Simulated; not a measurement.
## A ladder of settings on hcp Mg, size series (36 atoms)

One fixed geometry of hcp Mg, size series (36 atoms) is solved on a ladder of settings. A setting counts as converged where the r.m.s. difference of forces stays under 1 % of the r.m.s. force.

Calculated with an electronic-structure code; Kohn-Sham DFT, PBE, PAW (set soft_2), plane waves.

## 1. The starting structure

The cell holds 36 atoms: 36 Mg. Cell: a = 9.627 Å, b = 9.627 Å, c = 10.422 Å, α = 90.0°, β = 90.0°, γ = 120.0°. It derives from Mg (hcp), repeated 3×3×2. Hcp Mg (a = 3.209 Å, c = 5.211 Å), 3 x 3 x 2 conventional cells; every coordinate displaced by a Gaussian of 0.05 Å.

## 2. Plane-wave single point

The first run fixes the reference, at a cutoff of 420 eV.

File input.yaml:

```yaml
crystal:
  lattice:
    - [9.627, 0.0, 0.0]
    - [-4.8135, 8.33723, 0.0]
    - [0.0, 0.0, 10.422]
  atoms:
    - { symbol: Mg, position: [0.99372, 0.99604, 0.00771] }
    - { symbol: Mg, position: [0.10263, 0.21386, 0.24725] }
    - { symbol: Mg, position: [0.99785, 0.99721, 0.50564] }
    - { symbol: Mg, position: [0.11387, 0.21691, 0.75621] }
    - { symbol: Mg, position: [0.99063, 0.33359, 0.00549] }
    - { symbol: Mg, position: [0.11447, 0.56002, 0.24528] }
    - { symbol: Mg, position: [0.00396, 0.33386, 0.49054] }
    - { symbol: Mg, position: [0.11322, 0.5501, 0.73954] }
    - { symbol: Mg, position: [0.99743, 0.66178, 0.99031] }
    - { symbol: Mg, position: [0.09724, 0.87801, 0.25156] }
    - { symbol: Mg, position: [0.0016, 0.66812, 0.50078] }
    - { symbol: Mg, position: [0.10775, 0.88133, 0.75534] }
    - { symbol: Mg, position: [0.33649, 0.99565, 0.00807] }
    - { symbol: Mg, position: [0.44046, 0.21245, 0.2523] }
    - { symbol: Mg, position: [0.33018, 0.99763, 0.50595] }
    - { symbol: Mg, position: [0.44929, 0.22004, 0.75156] }
    - { symbol: Mg, position: [0.32981, 0.32921, 0.99702] }
    - { symbol: Mg, position: [0.43964, 0.56033, 0.24504] }
    - { symbol: Mg, position: [0.34064, 0.33683, 0.49761] }
    - { symbol: Mg, position: [0.44855, 0.56031, 0.75887] }
    - { symbol: Mg, position: [0.33188, 0.66612, 0.00017] }
    - { symbol: Mg, position: [0.44368, 0.88558, 0.25215] }
    - { symbol: Mg, position: [0.32367, 0.65483, 0.499] }
    - { symbol: Mg, position: [0.44099, 0.89154, 0.74154] }
    - { symbol: Mg, position: [0.67233, 0.00384, 0.99927] }
    - { symbol: Mg, position: [0.78111, 0.22838, 0.25433] }
    - { symbol: Mg, position: [0.666, 0.00416, 0.49552] }
    - { symbol: Mg, position: [0.77217, 0.21319, 0.75236] }
    - { symbol: Mg, position: [0.65798, 0.32857, 0.00095] }
    - { symbol: Mg, position: [0.78317, 0.55494, 0.25399] }
    - { symbol: Mg, position: [0.669, 0.33484, 0.49282] }
    - { symbol: Mg, position: [0.77972, 0.55482, 0.74721] }
    - { symbol: Mg, position: [0.66726, 0.66257, 0.0065] }
    - { symbol: Mg, position: [0.77634, 0.88995, 0.25389] }
    - { symbol: Mg, position: [0.66686, 0.65884, 0.50098] }
    - { symbol: Mg, position: [0.77678, 0.89185, 0.74313] }
kpoints:
  mp_grid: { grid: [2, 2, 2] }
hamiltonian:
  xc: pbe
scf:
  occupations: { method: cold, width: 0.15 }
output:
  forces: true
  stress: true
  populations: true
  dos:
    method: { smearing: { sigma: 0.08 } }
    de: 0.1
    projected: { site_lists: { Mg: [Mg] } }
  eigenvalues: true
  write_density: true
  write_potential: true
  volumetric_format: npy
```

Command:

```
$ dft run input.yaml --threads 4 --pin off --max-ram 8192MiB --backend cpu --events-out ev --progress --plain --runs-dir out
```

Numbers of over 12 decimals in the logs are rounded to 6 here.

The log of the run:

```text
Engine: dft, aarch64-unknown-linux-gnu
Pseudopotentials: kind: paw
Pseudopotential: Mg, paw, valence charge 10, recommended cutoff 420 eV (normal), Mg.paw
[... 5 lines on functional and potentials left out ...]
Crystal: 36 atoms, lattice volume = 836.496 Å³
Basis set: ecut = 420 eV, 16349 PW (Γ), exchange–correlation on 144×144×144 points (8 copies of the dense FFT grid, shifted against one another)
Bands: 216, of which v1, the nominal top of the filled ones, is band 180 counted from 1 (179 counted from 0)
Symmetry: 1 space group operations
Space group: P1 (ITA 1), of the structure as read, at distance tolerance 9.4e-5 Å
k-points: 8
[... 3 lines on functional and potentials left out ...]
Initial density: superposition of atomic densities (neutral atoms: chi_scale 0, normalization atom), corrected by the library's trained network
Initial wavefunctions: pseudopotential atomic-orbital guess
Functional: x = pbe(κ = 0.804, μ = 0.219515), c = pbe(β = 0.066725)
SCF iter   1: F=—  HF=-69255.389676 eV  |F-HF|=—  |Δ(HF+E_count)|=         —  Δρ=1.12e-3  dr2=2.00e-2  ethr=1.77e-3  ⟨swp⟩=8.8  Hψ=7020  notcnv=0
preconditioner: auto → Kerker (q_TF=auto, 2.371 Å⁻¹)  [metal: Δε(μ)=0.005 eV  Ē_g=4.786 eV  σ=0.150 eV  W_gap=0.02  n_scr=210 (ndim 8)  ℏωp=10.9 eV  f_vac=0.000  D(μ)=25.59/eV (n_scr^D=198)]
SCF iter   2: F=—  HF=-69255.390424 eV  |F-HF|=—  |Δ(HF+E_count)|=   7.47e-4  S|Δr|=    0.00e0  Δρ=7.79e-4  dr2=9.85e-3  ethr=5.56e-6  ⟨swp⟩=2.0  Hψ=2163  notcnv=0
SCF iter   3: F=—  HF=-69255.389398 eV  |F-HF|=—  |Δ(HF+E_count)|=   1.03e-3  S|Δr|=    0.00e0  Δρ=1.31e-4  dr2=2.33e-4  ethr=2.74e-6  ⟨swp⟩=2.0  Hψ=1808  notcnv=0
SCF iter   4: F=—  HF=-69255.389357 eV  |F-HF|=—  |Δ(HF+E_count)|=   4.05e-5  S|Δr|=    0.00e0  Δρ=3.90e-5  dr2=2.77e-5  ethr=6.46e-8  ⟨swp⟩=2.0  Hψ=1788  notcnv=0
SCF iter   5: F=—  HF=-69255.389304 eV  |F-HF|=—  |Δ(HF+E_count)|=   5.33e-5  S|Δr|=    0.00e0  Δρ=7.06e-6  dr2=7.13e-7  ethr=7.70e-9  ⟨swp⟩=2.0  Hψ=1835  notcnv=0
SCF iter   6: F=-69255.389304 eV  HF=-69255.389304 eV  |F-HF|=2.16e-8  |Δ(HF+E_count)|=   1.51e-7  S|Δr|=    0.00e0  Δρ=2.03e-6  dr2=6.49e-8  ethr=2.78e-11  ⟨swp⟩=14.8  Hψ=12052  notcnv=0
SCF 1 converged in 6 iterations: F = -69255.389304 eV  dr2 = 6.49e-8
  greatest PAW one-centre occupation: 1.000 electrons in one spin orbital (limit 2), on the Mg atom at site 25 (counted from 0), in its partial waves of l = 0
SCF converged after 6 iterations
Stability not checked: this state was not tested for a lower state beside it, because cold or Methfessel-Paxton smearing, or corrected tetrahedra, fill the levels in a way that the test cannot read (fill_not_monotonic; see scf.lower_state_search)
Free energy (F): -69255.389304 eV
Harris-Foulkes:  -69255.389304 eV  (|F-HF|=2.16e-8)
Internal energy: -69255.489220 eV  (E = F + TS)
E sigma→0 (E₀):  -69255.422609 eV
Entropy (-TS):   0.099916 eV (2.775 meV/atom)
Fermi energy:    5.409239 eV
Step filling:    the computed levels leave a gap of 0.0200 eV = 0.1 smearing widths at the electron count; against every level under it full and every level over it empty, smearing changes F+E_penalty+E_count by +25.956 meV and its σ→0 estimate by -7.349 meV
--- Per-component energies (eV) ---
  E_band       = -12907.913109
  E_kinetic    = 2692.539316
  E_local      = -58550.067391  (includes V_loc(G=0)·N_el)
  E_nonlocal   = 3444.095026
  E_hartree    = 20921.006278
  E_xc         = -1021.193407
  E_vxc        = -1317.282756  (∫ρ·V_xc dr)
  E_paw        = -10531.445192  (= ΣΔE_a)
  E_vpaw       = -1019.201886  (= ΣTr[D̂ρ^β])
  E_aug_tail   = -0.000117  (compensation charges beyond the density's cutoff)
  E_ewald      = -26210.423734
  E_smearing   = 0.099916  (= −TS)
  E_closure    = -0.000000  (closes the sum)
  Σ components = -69255.389304   (vs F -69255.389304, Δ=0.00e0)
--- Forces (eV/Å), atoms counted from 1 ---
  atom   1  Mg     0.09934425    -0.02348942    -0.17917944
  atom   2  Mg     0.15180165     0.13802484     0.10194140
  atom   3  Mg     0.03093144     0.06211620    -0.10034775
  atom   4  Mg    -0.11399363     0.08156309    -0.14490517
  atom   5  Mg     0.18028372     0.00847110    -0.20477901
  atom   6  Mg    -0.05054909    -0.05469590     0.03685374
  atom   7  Mg    -0.03750985    -0.10493746     0.21457858
  atom   8  Mg    -0.07822567    -0.04483469     0.24433997
  atom   9  Mg     0.01167518     0.01004372     0.22061287
  atom  10  Mg     0.17618897     0.19405507    -0.02544391
  atom  11  Mg     0.01503695    -0.05001577    -0.02193159
  atom  12  Mg    -0.01588929     0.12441127    -0.06950296
  atom  13  Mg    -0.15704582    -0.02527538    -0.12270134
  atom  14  Mg    -0.08118990     0.13573133    -0.00779529
[...]
atom  35  Mg    -0.14143249     0.17085507    -0.04389138
  atom  36  Mg     0.03933696    -0.10789228     0.18606155
  max |Σ_I F_I| component: 3.15e-6 eV/Å
--- Stress (GPa, compression-positive) ---
       -0.366889       0.024103       0.009922
        0.024103      -0.289155      -0.019703
        0.009922      -0.019703      -0.151569
  P = ⅓ Tr σ = -0.2692 GPa (-2.692 kbar)
--- Band table (eV; the first three rows and the last of 8) ---
  k-point 0: bands = ["-70.5107", "-70.4963", "-70.4868", "-70.4861", [... 200 levels ...], "8.2731", "8.2895", "8.3030", "8.3108", "8.3299", "8.3406", "8.3545", "8.3578", "8.3779", "8.3879", "8.3987", "9.6186"]
[...]
--- Löwdin populations: 36 sites ---
  site symbol       q [e]
     0     Mg      9.4442
     1     Mg      9.4408
     2     Mg      9.4423
[...]
35     Mg      9.4441
  spilling = 0.055755 (of n_electrons = 360.000000)
```

Elapsed: 31 s, on 4 threads of Arm Neoverse V2, shared host; peak memory 3.2 GiB.

In the SCF lines HF is the Harris–Foulkes energy and dr2 the Hartree energy of the density residual, in eV; the loop may stop once dr2 is under the threshold and the program's other checks hold. Hψ counts applications of the Hamiltonian.

Read from the output:

- free energy: -69255.3893 eV
- free energy per atom: -1923.7608 eV/atom
- SCF cycles: 6
- pressure: -0.2692 GPa
- r.m.s. force component: 0.1159 eV/Å
- longest force: 0.3138 eV/Å
- Fermi energy: 5.409 eV
- levels partly filled by over 2 per cent: 22
- spilling of the projection: 0.05575

The r.m.s. force component of 0.12 eV/Å and the pressure of -0.27 GPa set the scale for the differences below.

## 3. Γ point alone

Dropping to Γ tests how far the cell itself samples the zone.

Edit input.yaml of step 2 so:

```diff
@@ -8,3 +8,3 @@
 kpoints:
-  mp_grid: { grid: [2, 2, 2] }
+  mp_grid: { grid: [1, 1, 1] }
 hamiltonian:
@@ -22,4 +22 @@
   eigenvalues: true
-  write_density: true
-  write_potential: true
-  volumetric_format: npy
```

The log of the run:

```text
[...]
Crystal: 36 atoms, lattice volume = 836.496 Å³
Basis set: ecut = 420 eV, 16349 PW (Γ), exchange–correlation on 144×144×144 points (8 copies of the dense FFT grid, shifted against one another)
Bands: 216, of which v1, the nominal top of the filled ones, is band 180 counted from 1 (179 counted from 0)
Symmetry: 1 space group operations
[...]
k-points: 1
[...]
SCF iter   1: F=—  HF=-69244.145038 eV  |F-HF|=—  |Δ(HF+E_count)|=         —  Δρ=5.94e-3  dr2=7.18e-1  ethr=1.77e-3  ⟨swp⟩=13.0  Hψ=945  notcnv=0
[...]
SCF iter   8: F=-69244.033428 eV  HF=-69244.033428 eV  |F-HF|=1.01e-8  |Δ(HF+E_count)|=   4.15e-8  S|Δr|=    0.00e0  Δρ=1.05e-6  dr2=1.55e-8  ethr=2.78e-11  ⟨swp⟩=10.0  Hψ=815  notcnv=0
SCF 1 converged in 8 iterations: F = -69244.033428 eV  dr2 = 1.55e-8
[...]
SCF converged after 8 iterations
[...]
Free energy (F): -69244.033428 eV
[...]
Internal energy: -69243.832956 eV  (E = F + TS)
E sigma→0 (E₀):  -69243.966604 eV
Entropy (-TS):   -0.200472 eV (-5.569 meV/atom)
Fermi energy:    5.913756 eV
[...]
--- Forces (eV/Å), atoms counted from 1 ---
  atom   1  Mg     0.04984063    -0.01369532    -0.17935444
  atom   2  Mg     0.02525156     0.11209624     0.01566583
  atom   3  Mg     0.00626683    -0.01653734    -0.07249959
  atom   4  Mg    -0.11753628    -0.01642554    -0.07376681
  atom   5  Mg     0.16069719    -0.02004037    -0.07389514
  atom   6  Mg    -0.04812493    -0.01860113     0.01401700
  atom   7  Mg    -0.06904446    -0.04720823     0.16563355
  atom   8  Mg    -0.03152847     0.07240747     0.15664371
  atom   9  Mg     0.00835434     0.00544700     0.15975858
  atom  10  Mg     0.11510813     0.08220563     0.05456663
  atom  11  Mg     0.00342481    -0.06544113    -0.07536144
  atom  12  Mg    -0.03046317     0.10486490    -0.07376385
  atom  13  Mg    -0.09759824     0.04758909    -0.13429085
  atom  14  Mg    -0.00780746     0.12630355    -0.10216221
[...]
atom  35  Mg    -0.06070332     0.14694233     0.04354143
  atom  36  Mg     0.11635351    -0.04307252     0.14497116
  max |Σ_I F_I| component: 1.53e-6 eV/Å
--- Stress (GPa, compression-positive) ---
        1.786110       0.028017       0.010504
        0.028017       1.861995      -0.002796
        0.010504      -0.002796      -2.590926
  P = ⅓ Tr σ = 0.3524 GPa (3.524 kbar)
--- Band table (eV) ---
[...]
--- Löwdin populations: 36 sites ---
  site symbol       q [e]
     0     Mg      9.3190
     1     Mg      9.3301
     2     Mg      9.3223
[...]
35     Mg      9.3232
  spilling = 0.067762 (of n_electrons = 360.000000)
```

Run time: 4.2 s. Hardware: 4 threads; peak memory 0.85 GiB.

Forces differ from the reference by 57 meV/Å r.m.s., 49 % of their size, far over a tolerance of 1 %; the energy by +315 meV/atom and the pressure by +0.62 GPa. The setting is coarser than the default on purpose.

## 4. Accuracy low

The program's preset is set to low. The cutoff stays at 420 eV, so this doesn't test the plane-wave basis.

input.yaml, the sections that differ from step 3:

```yaml
kpoints:
  mp_grid: { grid: [2, 2, 2] }
output:
  forces: true
  stress: true
  populations: intrinsic
  dos:
    method: { smearing: { sigma: 0.08 } }
    de: 0.1
    projected: { site_lists: { Mg: [Mg] } }
  eigenvalues: true
accuracy: low
# crystal, hamiltonian, scf: as in step 3
```

The log of the run:

```text
[...]
Crystal: 36 atoms, lattice volume = 836.496 Å³
Basis set: ecut = 420 eV, 16349 PW (Γ), exchange–correlation on 144×144×144 points (8 copies of the dense FFT grid, shifted against one another)
Bands: 216, of which v1, the nominal top of the filled ones, is band 180 counted from 1 (179 counted from 0)
Symmetry: 1 space group operations
[...]
k-points: 8
[...]
SCF iter   1: F=—  HF=-69255.389676 eV  |F-HF|=—  |Δ(HF+E_count)|=         —  Δρ=1.12e-3  dr2=2.00e-2  ethr=1.77e-3  ⟨swp⟩=8.8  Hψ=7020  notcnv=0
[...]
SCF iter   6: F=-69255.389304 eV  HF=-69255.389304 eV  |F-HF|=2.16e-8  |Δ(HF+E_count)|=   1.51e-7  S|Δr|=    0.00e0  Δρ=2.03e-6  dr2=6.49e-8  ethr=2.78e-11  ⟨swp⟩=11.0  Hψ=7812  notcnv=0
SCF 1 converged in 6 iterations: F = -69255.389304 eV  dr2 = 6.49e-8
[...]
SCF converged after 6 iterations
[...]
Free energy (F): -69255.389304 eV
[...]
Internal energy: -69255.489220 eV  (E = F + TS)
E sigma→0 (E₀):  -69255.422609 eV
Entropy (-TS):   0.099916 eV (2.775 meV/atom)
Fermi energy:    5.409239 eV
[...]
--- Forces (eV/Å), atoms counted from 1 ---
  atom   1  Mg     0.09934441    -0.02349045    -0.17917972
  atom   2  Mg     0.15180245     0.13802540     0.10194179
  atom   3  Mg     0.03093143     0.06211534    -0.10034828
  atom   4  Mg    -0.11399339     0.08156408    -0.14490594
  atom   5  Mg     0.18028357     0.00847182    -0.20477872
  atom   6  Mg    -0.05054870    -0.05469533     0.03685296
  atom   7  Mg    -0.03750917    -0.10493739     0.21457992
  atom   8  Mg    -0.07822598    -0.04483549     0.24434108
  atom   9  Mg     0.01167545     0.01004494     0.22061446
  atom  10  Mg     0.17618931     0.19405540    -0.02544318
  atom  11  Mg     0.01503737    -0.05001490    -0.02193230
  atom  12  Mg    -0.01588976     0.12441084    -0.06950223
  atom  13  Mg    -0.15704583    -0.02527683    -0.12270212
  atom  14  Mg    -0.08119005     0.13573144    -0.00779452
[...]
atom  35  Mg    -0.14143324     0.17085540    -0.04389119
  atom  36  Mg     0.03933609    -0.10789272     0.18606245
  max |Σ_I F_I| component: 4.11e-6 eV/Å
--- Stress (GPa, compression-positive) ---
       -0.366891       0.024103       0.009922
        0.024103      -0.289157      -0.019703
        0.009922      -0.019703      -0.151572
  P = ⅓ Tr σ = -0.2692 GPa (-2.692 kbar)
--- Band table (eV; the first three rows and the last of 8) ---
[...]
--- intrinsic populations: 36 sites ---
  site symbol       q [e]
     0     Mg      9.9482
     1     Mg      9.9474
     2     Mg      9.9395
[...]
35     Mg      9.9474
  spilling = 0.004882 (of n_electrons = 360.000000)
```

It took 29 s on 4 threads; peak memory 3.2 GiB; 1.9 min of CPU time.

Forces differ from the reference by 0.001 meV/Å r.m.s., 6.0e-4 % of their size. The change had no effect here: energy, forces and cycles are those of the reference.

## 5. K-mesh 3×3×3

A denser mesh tests the sampling of the Brillouin zone.

input.yaml, the sections that differ from step 4:

```yaml
kpoints:
  mp_grid: { grid: [3, 3, 3] }
output:
  forces: true
  stress: true
  populations: true
  dos:
    method: { smearing: { sigma: 0.08 } }
    de: 0.1
    projected: { site_lists: { Mg: [Mg] } }
  eigenvalues: true
# crystal, hamiltonian, scf: as in step 4
# accuracy: removed
```

The log of the run:

```text
[...]
Crystal: 36 atoms, lattice volume = 836.496 Å³
Basis set: ecut = 420 eV, 16349 PW (Γ), exchange–correlation on 144×144×144 points (8 copies of the dense FFT grid, shifted against one another)
Bands: 216, of which v1, the nominal top of the filled ones, is band 180 counted from 1 (179 counted from 0)
Symmetry: 1 space group operations
[...]
k-points: 14 of 27 (time reversal used)
[...]
SCF iter   1: F=—  HF=-69256.374207 eV  |F-HF|=—  |Δ(HF+E_count)|=         —  Δρ=1.04e-3  dr2=1.35e-2  ethr=1.77e-3  ⟨swp⟩=10.5  Hψ=13794  notcnv=0
[...]
SCF iter   5: F=—  HF=-69256.376103 eV  |F-HF|=—  |Δ(HF+E_count)|=   3.90e-5  S|Δr|=    0.00e0  Δρ=7.54e-6  dr2=8.41e-7  ethr=4.39e-9  ⟨swp⟩=2.0  Hψ=3176  notcnv=0
SCF iter   6: F=-69256.376103 eV  HF=-69256.376103 eV  |F-HF|=3.86e-8  |Δ(HF+E_count)|=   9.49e-8  S|Δr|=    0.00e0  Δρ=2.21e-6  dr2=9.05e-8  ethr=2.78e-11  ⟨swp⟩=9.2  Hψ=12438  notcnv=0
SCF 1 converged in 6 iterations: F = -69256.376103 eV  dr2 = 9.05e-8
[...]
SCF converged after 6 iterations
[...]
Free energy (F): -69256.376103 eV
[...]
Internal energy: -69256.424862 eV  (E = F + TS)
E sigma→0 (E₀):  -69256.392356 eV
Entropy (-TS):   0.048759 eV (1.354 meV/atom)
Fermi energy:    5.406675 eV
[...]
Σ components = -69256.376103   (vs F -69256.376103, Δ=0.00e0)
--- Forces (eV/Å), atoms counted from 1 ---
  atom   1  Mg     0.10642414    -0.01888770    -0.19108732
  atom   2  Mg     0.15475533     0.14240269     0.09058521
  atom   3  Mg     0.04611668     0.06588551    -0.10125812
  atom   4  Mg    -0.10042932     0.07074550    -0.13495826
[...]
atom  36  Mg     0.03711869    -0.12243602     0.19416213
  max |Σ_I F_I| component: 1.91e-6 eV/Å
--- Stress (GPa, compression-positive) ---
       -0.072590       0.002092       0.010450
        0.002092      -0.042992      -0.016761
        0.010450      -0.016761      -0.640223
  P = ⅓ Tr σ = -0.2519 GPa (-2.519 kbar)
--- Band table (eV; the first three rows and the last of 14) ---
[...]
--- Löwdin populations: 36 sites ---
  site symbol       q [e]
     0     Mg      9.4643
     1     Mg      9.4635
     2     Mg      9.4653
[...]
35     Mg      9.4641
  spilling = 0.053467 (of n_electrons = 360.000000)
```

Wall time 95 s (4 threads); peak memory 4.1 GiB.

Forces differ from the reference by 9.7 meV/Å r.m.s., 8.4 % of their size, far over a tolerance of 1 %; the energy by -27 meV/atom. It took 95 s and 6 cycles; the reference's time can't be set against it, since the two runs asked for unlike analyses. This is the tighter run, so the reference isn't converged in this setting (nor is this run shown to be).

[end of part 1 of 3]

[Logs are printed without paths, hosts, clocks, repeated set-up lines and the standing remarks that a program may print on its own settings, such as how far it seeks lower states.]

[Hosts, paths, dates, database ids (printed as entryN), source tags and the programs' standing remarks are cut or masked in the printed files.]
